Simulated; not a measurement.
# The Y2NF2 MXene bilayer (AA) between two gates

Aim: charge, voltage and capacitance of the Y2NF2 MXene bilayer (AA) in a field-effect set-up.

Calculated with an electronic-structure code; plane-wave DFT, PBE-D3(BJ), built-in PAW.

## 1. Set-up

The cell holds 10 atoms: 4 F, 4 Y and 2 N. Cell: a = 3.406 Å, b = 3.406 Å, c = 56.391 Å, α = 90.0°, β = 90.0°, γ = 120.0°. Regions: layer 1: Y2NF2 MXene, 5 atoms (2 F, 2 Y and 1 N); layer 2: Y2NF2 MXene, 5 atoms (2 F, 2 Y and 1 N). Vacuum lies along c.

Structure file:

```xyz
10
Lattice="3.4063 0.0000 0.0000 -1.7031 2.9499 0.0000 0.0000 0.0000 56.3906" Properties=species:S:1:pos:R:3
F     0.0000    1.9666   21.8500
Y     1.7031    0.9833   23.0036
N     0.0000    0.0000   24.3477
Y     0.0000    1.9666   25.6917
F     1.7031    0.9833   26.8453
F     0.0000    1.9666   29.5453
Y     1.7031    0.9833   30.6989
N     0.0000    0.0000   32.0430
Y     0.0000    1.9666   33.3870
F     1.7031    0.9833   34.5406
```

## 2. Relaxing the slab

The starting cell is a guess, so the in-plane lattice and the atoms are relaxed first, with the slab cut off from its images along the normal.

Contents of input.yaml:

```yaml
crystal:
  lattice:
    - [3.40626, 0.0, 0.0]
    - [-1.70313, 2.9499076919, 0.0]
    - [0.0, 0.0, 56.3906014155]
  atoms:
    - { symbol: F, position: [0.3333333333, 0.6666666667, 0.3874759171] }
    - { symbol: "Y", position: [0.6666666667, 0.3333333333, 0.4079337749], spin: 1.0 }
    - { symbol: "N", position: [0.0, 0.0, 0.4317678788] }
    - { symbol: "Y", position: [0.3333333333, 0.6666666667, 0.4556019825], spin: 1.0 }
    - { symbol: F, position: [0.6666666667, 0.3333333333, 0.4760598404] }
    - { symbol: F, position: [0.3333333333, 0.6666666667, 0.5239401596] }
    - { symbol: "Y", position: [0.6666666667, 0.3333333333, 0.5443980175], spin: 1.0 }
    - { symbol: "N", position: [0.0, 0.0, 0.5682321212] }
    - { symbol: "Y", position: [0.3333333333, 0.6666666667, 0.5920662251], spin: 1.0 }
    - { symbol: F, position: [0.6666666667, 0.3333333333, 0.6125240829] }
  periodic: [true, true, false]
magnetization:
  spin_polarized: true
kpoints:
  mp_grid: { grid: [12, 12, 1] }
hamiltonian:
  xc: pbe
  dispersion: d3bj
scf:
  occupations: { method: fermi_dirac, width: 0.05 }
  convergence: { dr2_threshold: 1.0e-09 }
relax:
  f_tol: 0.004
  max_steps: 90
  cell: {}
output:
  write_potential: true
  write_density: true
  volumetric_format: npy
```

The run is started by

```sh
dft run input.yaml --threads 4 --pin off --max-ram 12288MiB --backend cpu --events-out ev --progress --plain --runs-dir out
```

Numbers of over 12 decimals in the logs are rounded to 6 here.

Log:

```text
Warning: relax.cell: scf.convergence.dr2_threshold = 1e-9 eV is looser than the 1.94226277155e-10 eV advised for a relaxation that steers and ends on the stress (1e-10 eV for each atom of the cell: 10, times the square of relax.cell.stress_2d_tol = 0.05 N/m over 22.7 Å (the atoms' height at the walk's start and 5 Å past either face), 2.204e-2 GPa, over a crystal's default 0.05). What an SCF threshold leaves in a stress goes as its square root, and in the free energy as the threshold itself, and one threshold admits the most on a small cell: [figures from the program's tests cut] Set scf.convergence.dr2_threshold to 1.94226277155e-10 eV or tighter. [rest of the remark cut]
Engine: dft, aarch64-unknown-linux-gnu
Pseudopotentials: kind: paw
Pseudopotential: F, paw, valence charge 7, recommended cutoff 420 eV (normal), F.paw
Pseudopotential: Y, paw, valence charge 11, recommended cutoff 420 eV (normal), Y.paw
Pseudopotential: N, paw, valence charge 5, recommended cutoff 420 eV (normal), N.paw
Functional definition: PBE
  parameter kappa = 0.804
  parameter beta = 0.066725
  exchange = pbe_x(kappa = kappa, mu = beta*pi^2/3)
  correlation = pbe_c(beta = beta)
Crystal: 10 atoms, lattice volume = 566.621 Å³
Basis set: ecut = 420 eV, 11121 PW (Γ), exchange–correlation on 48×48×768 points (8 copies of the dense FFT grid, shifted against one another)
Bands: 53, of which v1, the nominal top of the filled ones, is band 41 counted from 1 (40 counted from 0)
Symmetry: 12 space group operations
Space group: P-3m1 (ITA 164), of the structure as read, at distance tolerance 8.3e-5 Å
Magnetic group: BNS 164.85 (UNI 1315), of the structure as read, at distance tolerance 8.3e-5 Å
k-points: 19 of 144
Non-local potential: F, projectors of the file, l = 0: 2, l = 1: 2, l = 2: 1
Non-local potential: Y, projectors of the file, l = 0: 3, l = 1: 2, l = 2: 2, l = 3: 1
Non-local potential: N, projectors of the file, l = 0: 2, l = 1: 2, l = 2: 1
PAW form: soft (Blöchl's): semilocal exchange-correlation on the pseudo side does not see the compensation charge
PAW one-centre angular grid: F, 110 points (default); XC on 64 Gauss nodes
PAW one-centre angular grid: Y, 590 points (default); XC on 64 Gauss nodes
PAW one-centre angular grid: N, 110 points (default); XC on 64 Gauss nodes
Initial density: superposition of atomic densities (neutral atoms: chi_scale 0, normalization atom)
Starting moments: Σ|m| = 4 μB on 4 of 10 sites
Initial wavefunctions: pseudopotential atomic-orbital guess
Functional: x = pbe(κ = 0.804, μ = 0.219515), c = pbe(β = 0.066725)
SCF iter   1: F=—  HF=-19423.718292 eV  |F-HF|=—  |Δ(HF+E_count)|=         —  Δρ=3.34e-2 (↑3.28e-2 ↓3.34e-2)  dr2=3.65e1  dr2_m=2.77e-1  M=0.933 μB ∫|m|=1.161 μB  β_m=0.30  ethr=3.10e-3  ⟨swp⟩=11.7  Hψ=13026  notcnv=0  defer=20
Mixer restart at iter 1: flushing history
preconditioner: auto → Resta (q_TF=auto, 1.977 Å⁻¹)  ε∞=1.6  [insulator: Δε(μ)=0.170 eV  Ē_g=16.488 eV  σ=0.050 eV  W_gap=0.69  n_scr=34 (ndim 8)  ℏωp=12.7 eV  f_vac=0.716  D(μ)=1.69/eV (n_scr^D=12)  ε∞_Penn≈1.6  vacuum switching on, ρ_ref=2.0e-2 e/Å³]
spin=Collinear: Resta preconditioning applied to the charge; magnetization (m = ρ↑ − ρ↓) channel mixes plain (no charge-response kernel on spin).
SCF iter   2: F=—  HF=-19414.587373 eV  |F-HF|=—  |Δ(HF+E_count)|=    9.13e0  Δρ=1.08e-2 (↑1.08e-2 ↓1.07e-2)  dr2=2.57e0  dr2_m=1.44e-1  M=0.807 μB ∫|m|=1.058 μB  β_m=0.33  ethr=3.10e-3  ⟨swp⟩=5.8  Hψ=5391  notcnv=0  defer=161
SCF iter   3: F=—  HF=-19414.361189 eV  |F-HF|=—  |Δ(HF+E_count)|=   2.26e-1  Δρ=7.23e-3 (↑7.13e-3 ↓7.23e-3)  dr2=6.50e-1  dr2_m=6.88e-2  M=0.624 μB ∫|m|=0.851 μB  β_m=0.51  ethr=3.10e-3  ⟨swp⟩=4.8  Hψ=4273  notcnv=0  defer=163
SCF iter   4: F=—  HF=-19414.618183 eV  |F-HF|=—  |Δ(HF+E_count)|=   2.57e-1  Δρ=2.78e-3 (↑2.78e-3 ↓2.66e-3)  dr2=1.12e-1  dr2_m=1.25e-2  M=0.275 μB ∫|m|=0.442 μB  β_m=0.48  ethr=7.93e-4  ⟨swp⟩=6.5  Hψ=4958  notcnv=0  defer=186
SCF iter   5: F=—  HF=-19414.668286 eV  |F-HF|=—  |Δ(HF+E_count)|=         —  Δρ=1.29e-3 (↑1.29e-3 ↓1.14e-3)  dr2=1.25e-2  dr2_m=5.65e-3  M=0.098 μB ∫|m|=0.220 μB  β_m=0.48  ethr=1.37e-4  ⟨swp⟩=4.4  Hψ=4641  notcnv=0  defer=175
SCF iter   6: F=—  HF=-19414.676734 eV  |F-HF|=—  |Δ(HF+E_count)|=   8.45e-3  Δρ=7.40e-4 (↑7.17e-4 ↓7.40e-4)  dr2=1.93e-2  dr2_m=2.07e-3  M=0.063 μB ∫|m|=0.144 μB  β_m=0.44  ethr=1.52e-5  ⟨swp⟩=4.2  Hψ=4497  notcnv=0  defer=170
SCF iter   7: F=—  HF=-19414.676645 eV  |F-HF|=—  |Δ(HF+E_count)|=   8.91e-5  Δρ=5.87e-4 (↑5.76e-4 ↓5.87e-4)  dr2=2.56e-3  dr2_m=1.51e-3  M=0.054 μB ∫|m|=0.125 μB  β_m=0.55  ethr=1.52e-5  ⟨swp⟩=3.5  Hψ=2994  notcnv=0  defer=168
SCF iter   8: F=—  HF=-19414.679502 eV  |F-HF|=—  |Δ(HF+E_count)|=   2.86e-3  Δρ=3.03e-4 (↑3.03e-4 ↓2.61e-4)  dr2=3.39e-4  dr2_m=3.79e-4  M=0.027 μB ∫|m|=0.061 μB  β_m=0.74  ethr=3.13e-6  ⟨swp⟩=2.9  Hψ=3883  notcnv=0  defer=167
SCF iter   9: F=—  HF=-19414.680373 eV  |F-HF|=—  |Δ(HF+E_count)|=   8.71e-4  Δρ=1.25e-4 (↑1.19e-4 ↓1.25e-4)  dr2=1.52e-4  dr2_m=3.17e-5  M=0.007 μB ∫|m|=0.016 μB  β_m=0.63  ethr=4.13e-7  ⟨swp⟩=3.2  Hψ=4443  notcnv=0  defer=167
SCF iter  10: F=—  HF=-19414.680396 eV  |F-HF|=—  |Δ(HF+E_count)|=   2.37e-5  Δρ=3.36e-5 (↑2.82e-5 ↓3.36e-5)  dr2=1.05e-5  dr2_m=1.84e-6  M=0.000 μB ∫|m|=0.002 μB  β_m=0.60  ethr=1.86e-7  ⟨swp⟩=2.8  Hψ=4028  notcnv=0  defer=167
SCF iter  11: F=—  HF=-19414.680397 eV  |F-HF|=—  |Δ(HF+E_count)|=   5.01e-7  Δρ=1.62e-5 (↑9.02e-6 ↓1.62e-5)  dr2=1.54e-6  dr2_m=4.86e-7  M=-0.000 μB ∫|m|=0.001 μB  β_m=0.65  ethr=1.28e-8  ⟨swp⟩=3.3  Hψ=4404  notcnv=0  defer=167
SCF iter  12: F=—  HF=-19414.680397 eV  |F-HF|=—  |Δ(HF+E_count)|=   4.57e-7  Δρ=6.72e-6 (↑6.72e-6 ↓4.01e-6)  dr2=5.34e-7  dr2_m=6.10e-8  M=-0.000 μB ∫|m|=0.000 μB  β_m=0.62  ethr=1.88e-9  ⟨swp⟩=3.1  Hψ=4005  notcnv=0  defer=167
SCF iter  13: F=—  HF=-19414.680397 eV  |F-HF|=—  |Δ(HF+E_count)|=   3.60e-8  Δρ=2.04e-6 (↑1.36e-6 ↓2.04e-6)  dr2=1.99e-8  dr2_m=1.02e-8  M=-0.000 μB ∫|m|=0.000 μB  β_m=0.66  ethr=6.51e-10  ⟨swp⟩=2.9  Hψ=3419  notcnv=0  defer=167
SCF iter  14: F=—  HF=-19414.680397 eV  |F-HF|=—  |Δ(HF+E_count)|=   1.17e-8  Δρ=7.74e-7 (↑7.74e-7 ↓3.21e-7)  dr2=2.32e-9  dr2_m=1.16e-9  M=-0.000 μB ∫|m|=0.000 μB  β_m=0.64  ethr=2.42e-11  ⟨swp⟩=3.5  Hψ=4725  notcnv=0  defer=167
SCF iter  15: F=—  HF=-19414.680397 eV  |F-HF|=—  |Δ(HF+E_count)|=  9.02e-10  Δρ=2.57e-7 (↑1.39e-7 ↓2.57e-7)  dr2=1.96e-10  dr2_m=1.35e-10  M=-0.000 μB ∫|m|=0.000 μB  β_m=0.69  ethr=2.83e-12  ⟨swp⟩=2.9  Hψ=4092  notcnv=0  defer=167
[...]
spin=Collinear: Resta preconditioning applied to the charge; magnetization (m = ρ↑ − ρ↓) channel mixes plain (no charge-response kernel on spin).
SCF iter   2: F=—  HF=-19415.029348 eV  |F-HF|=—  |Δ(HF+E_count)|=   4.08e-4  Δρ=2.46e-6 (↑2.45e-6 ↓2.46e-6)  dr2=7.79e-8  dr2_m=1.08e-11  M=-0.000 μB ∫|m|=0.000 μB  β_m=0.43  ethr=1.25e-10  ⟨swp⟩=4.2  Hψ=5691  notcnv=0
SCF iter   3: F=—  HF=-19415.029352 eV  |F-HF|=—  |Δ(HF+E_count)|=   4.11e-6  Δρ=1.46e-6 (↑1.46e-6 ↓1.45e-6)  dr2=5.04e-9  dr2_m=7.66e-12  M=-0.000 μB ∫|m|=0.000 μB  β_m=0.52  ethr=9.50e-11  ⟨swp⟩=2.4  Hψ=3295  notcnv=0
SCF iter   4: F=—  HF=-19415.029364 eV  |F-HF|=—  |Δ(HF+E_count)|=   1.21e-5  Δρ=3.39e-7 (↑3.39e-7 ↓3.37e-7)  dr2=3.02e-9  dr2_m=1.17e-12  M=-0.000 μB ∫|m|=0.000 μB  β_m=0.42  ethr=6.15e-12  ⟨swp⟩=3.3  Hψ=4549  notcnv=0  defer=2
iter 5 met the thresholds in force, and the SCF goes on: an eigenvalue changes by 7.50 meV, over its tolerance of 0.05 meV (output.eigenvalues, Limitations)
SCF iter   5: F=-19415.029365 eV  HF=-19415.029365 eV  |F-HF|=2.27e-7  |Δ(HF+E_count)|=   1.23e-6  Δρ=9.73e-8 (↑9.55e-8 ↓9.73e-8)  dr2=1.24e-10  dr2_m=6.32e-13  M=-0.000 μB ∫|m|=0.000 μB  β_m=0.60  ethr=1.22e-12  ⟨swp⟩=18.8  Hψ=16500  notcnv=0
iter 6 met the thresholds in force, and the SCF goes on: an eigenvalue changes by 0.62 meV, over its tolerance of 0.05 meV (output.eigenvalues, Limitations)
SCF iter   6: F=-19415.029365 eV  HF=-19415.029365 eV  |F-HF|=1.05e-8  |Δ(HF+E_count)|=   2.17e-7  Δρ=3.17e-8 (↑3.04e-8 ↓3.17e-8)  dr2=2.10e-11  dr2_m=1.57e-13  M=-0.000 μB ∫|m|=0.000 μB  β_m=1.00  ethr=1.00e-12  ⟨swp⟩=10.5  Hψ=12708  notcnv=0
Mixer restart at iter 6: flushing history
SCF iter   7: F=-19415.029365 eV  HF=-19415.029365 eV  |F-HF|=1.71e-10  |Δ(HF+E_count)|=   1.02e-8  Δρ=6.30e-8 (↑6.30e-8 ↓6.08e-8)  dr2=1.33e-10  dr2_m=2.98e-14  M=-0.000 μB ∫|m|=0.000 μB  ethr=1.00e-12  ⟨swp⟩=8.2  Hψ=12201  notcnv=0
the starting moments were not kept: the SCF closed with an absolute magnetisation of 6.3e-7 μB, where they sum to 4 μB in size (4 sites). That is at most 0.1 of that sum. Measured as dr2_m measures the in/out step, that magnetisation stands 2.3e-14 eV from none, at or under the dr2_threshold of 1.0e-9 eV: it is no larger than a step whose dr2_m would equal this threshold.
SCF 13 converged in 7 iterations: F = -19415.029365 eV  dr2 = 1.33e-10
relax step  13: F+E_penalty+E_count = -19415.02936523 eV  Δ(F+E_penalty+E_count) = -9.442e-4 eV  max|allowed force component| = 1.689e-3 eV/Å  Δτ_max = 0.0000 Å  P = +0.006 N/m  Ω = 585.355 Å³  fix = [c, alpha, beta]  reactions: c +0.000 N/m  stress off target by 5.52e-3 N/m on what of the cell is left free  SCF on the basis re-selected at this cell (its energy is not comparable with the rows above)  (7 SCF iters)
basis re-selected at this cell: Δ(F+E_penalty+E_count) = -9.442e-4 eV, ΔP = +0.009 N/m vs the last step (what re-selecting the basis moved, of the pressure what is left beyond the Pulay correction that the steps carried, after the strain that the cell walked since its last selection, with what the two solves' SCF thresholds leave and, on support functions, any second-order correction that the steps lacked; it is no m [...]
WARN: The output density's exchange-correlation potential varies sharply where the density is thin. Do not read a vacuum level from v_tot or v_xc, or from such a field of the output density. On a cell that repeats whose density bears no net charge and no dipole along the vacuum's axis use v_es (v_loc + v_h of the components); under efield.dipole_correction with no amplitude use v_es + v_field, which holds any externa [...]
SCF converged after 7 iterations
an eigenvalue changed by more than its tolerance at an iteration that met the thresholds in force, so the SCF went on 2 times, its first undamped step at iteration 6: the last check found none over its tolerance
Magnetization: -0.0000 μB (41.0000 up, 41.0000 down)
Absolute magnetization: 0.0000 μB (∫|ρ↑−ρ↓|, with the PAW one-centre terms)
Spin contamination: 0.0000 ħ² per cell (⟨S²⟩ above its minimum at these occupations)
Per-site moments (μB) at R_I (Å): [(-5.318944357118227e-9, 0.971823), (-2.9278971593477027e-8, 0.971823), (7.387838570072013e-8, 0.989011), (-2.9542512180871166e-8, 0.965076), (-4.086728754430076e-9, 0.965076), (-4.086728745765006e-9, 0.965076), (-2.954251218128394e-8, 0.965076), (7.38783856924936e-8, 0.989011), (-2.9278971615002834e-8, 0.971823), (-5.318944363109547e-9, 0.971823)]
Free energy (F): -19415.029365 eV
Harris-Foulkes:  -19415.029365 eV  (|F-HF|=1.71e-10)
Internal energy: -19415.011288 eV  (E = F + TS)
E sigma→0 (E₀):  -19415.020326 eV
Entropy (-TS):   -0.018078 eV (-1.808 meV/atom)
Fermi energy:    -3.145978 eV
--- Per-component energies (eV) ---
  E_band       = -1651.036212
  E_kinetic    = 2321.296920
  E_local      = -567947.286770  (includes V_loc(G=0)·N_el)
  E_nonlocal   = 583.149795
  E_hartree    = 282638.496288
  E_xc         = -1142.136635
  E_vxc        = -1370.784713  (∫ρ·V_xc dr)
  E_paw        = -12357.376668  (= ΣΔE_a)
  E_vpaw       = -514.413368  (= ΣTr[D̂ρ^β])
  E_aug_tail   = 0.008524  (compensation charges beyond the density's cutoff)
  E_ewald      = 276490.767096
  E_disp       = -1.929838  (pairwise vdW)
  E_smearing   = -0.018078  (= −TS)
  E_closure    = -0.000000  (closes the sum)
  Σ components = -19415.029365   (vs F -19415.029365, Δ=0.00e0)
--- Forces (eV/Å), atoms counted from 1 ---
  atom   1  F     -0.00000000     0.00000000    -0.00155170
  atom   2  Y      0.00000000    -0.00000000     0.00133773
  atom   3  N      0.00000000     0.00000000    -0.00029186
  atom   4  Y      0.00000000     0.00000000    -0.00147642
  atom   5  F     -0.00000000    -0.00000000     0.00168899
  atom   6  F     -0.00000000     0.00000000    -0.00168899
  atom   7  Y     -0.00000000    -0.00000000     0.00147642
  atom   8  N     -0.00000000    -0.00000000     0.00029186
  atom   9  Y      0.00000000     0.00000000    -0.00133773
  atom  10  F      0.00000000    -0.00000000     0.00155170
  max |Σ_I F_I| component: 9.54e-18 eV/Å
--- 2D stress c σ (N/m, compression-positive) ---
        0.005522      -0.000000       0.000000
       -0.000000       0.005522      -0.000000
        0.000000      -0.000000       0.000000
  P = ½ c Tr σ = 0.0055 N/m
--- Band table (eV; the first three rows and the last of 38) ---
  k-point 0 ↑: bands = [... 37 lower, -6.7539, -6.7451, -6.7451, -2.0944, -1.8130, -1.8049, -1.8049, -1.7692, ... 8 higher]
  k-point 1 ↑: bands = [... 37 lower, -6.8634, -6.7703, -6.7580, -2.1321, -2.0904, -1.8954, -1.7637, -1.6710, ... 8 higher]
  k-point 2 ↑: bands = [... 37 lower, -7.1119, -6.8013, -6.7873, -2.7161, -2.6527, -1.7157, -1.6054, -1.2843, ... 8 higher]
  k-point 18 ↓: bands = [... 37 lower, -7.4645, -7.0500, -7.0455, -1.9276, -1.8353, -1.4984, -1.4984, -1.3368, ... 8 higher]
  the weakly bound empty levels are not read free of the cell's end (no_gap_told)
--- Relaxed structure (11 steps of the walk, 11 accepted, 2 SCFs on fresh bases) ---
  F+E_penalty+E_count = -19415.02936523 eV   max|allowed force component| = 1.689e-3 eV/Å   (the final SCF, on the basis selected at the relaxed cell)
  cell:  # Å, volume = 585.3553 Å³
    - [3.462112, 0.0, 0]
    - [-1.731056, 2.998277, 0]
    - [0, 0, 56.3906014155]
  atoms:
    - { symbol: F, position: [0.333333, 0.666667, 0.393693] }
    - { symbol: Y, position: [0.666667, 0.333333, 0.415807] }
    - { symbol: N, position: [0, 0, 0.439321] }
    - { symbol: Y, position: [0.333333, 0.666667, 0.462801] }
    - { symbol: F, position: [0.666667, 0.333333, 0.484362] }
    - { symbol: F, position: [0.333333, 0.666667, 0.515638] }
    - { symbol: Y, position: [0.666667, 0.333333, 0.537199] }
    - { symbol: N, position: [0, 0, 0.560679] }
    - { symbol: Y, position: [0.333333, 0.666667, 0.584193] }
    - { symbol: F, position: [0.666667, 0.333333, 0.606307] }
```

The job ended after 5.8 min (4 threads of Arm Neoverse V2, shared host; peak memory 1.8 GiB).

Step by step:

```
step  energy less that of the first step (eV)  largest force component (eV/Å)  volume (Å³)
   1                                   0.0000                          1.1044       566.62
   2                                  -0.2413                          0.6805       576.49
   3                                  -0.2899                          0.3474       578.38
   4                                  -0.3148                          0.1592       589.12
   5                                  -0.3312                          0.0633       585.81
   6                                  -0.3337                          0.0194       583.99
   7                                  -0.3338                          0.0117       584.07
   8                                  -0.3339                          0.0075       584.05
   9                                  -0.3339                          0.0002       584.06
 10*                                  -0.3487                          0.0006       584.06
  11                                  -0.3479                          0.0326       585.47
  12                                  -0.3480                          0.0016       585.36
 13*                                  -0.3490                          0.0017       585.36
```

Relaxation steps marked * repeat the geometry before them on a plane-wave basis chosen anew for their cell, so energy and pressure can jump there.

The run keeps the 12 symmetry operations that it works with, so distortions that break them were not tested.

| cell as run | before | after | change |
| --- | --- | --- | --- |
| a (Å) | 3.406 | 3.462 | +1.6 % |
| b (Å) | 3.406 | 3.462 | +1.6 % |

The atoms that moved most (Å, along periodic axes as changes of fractional coordinates times the final cell, across vacuum about the mean position):

```csv
atom,dx,dy,dz,length
F5,0.000,0.000,0.468,0.468
F6,0.000,0.000,-0.468,0.468
Y9,0.000,0.000,-0.444,0.444
Y2,0.000,0.000,0.444,0.444
N8,0.000,0.000,-0.426,0.426
N3,0.000,0.000,0.426,0.426
Y4,0.000,0.000,0.406,0.406
Y7,0.000,0.000,-0.406,0.406
```

Final coordinates:

```xyz
10
Lattice="3.4621 0.0000 0.0000 -1.7311 2.9983 0.0000 0.0000 0.0000 56.3906" Properties=species:S:1:pos:R:3
F     0.0000    1.9989   22.2006
Y     1.7311    0.9994   23.4476
N     0.0000    0.0000   24.7736
Y     0.0000    1.9989   26.0976
F     1.7311    0.9994   27.3134
F     0.0000    1.9989   29.0772
Y     1.7311    0.9994   30.2930
N     0.0000    0.0000   31.6170
Y     0.0000    1.9989   32.9430
F     1.7311    0.9994   34.1900
```

Numbers from this step:

```
energy at zero smearing : -19415.0203 eV
```

The lattice constant a goes from 3.406 to 3.462 Å.

[end of part 1 of 3]

[Logs are printed without paths, hosts, clocks, repeated set-up lines and the standing remarks that a program may print on its own settings, such as how far it seeks lower states.]

[Hosts, paths, dates, database ids (printed as entryN), source tags and the programs' standing remarks are cut or masked in the printed files.]

[Maps of the electrostatic potential energy from the program leave out the sawtooth potential of an applied field or a dipole correction, so their vacuum need not be flat; planar profiles and work functions include it.]
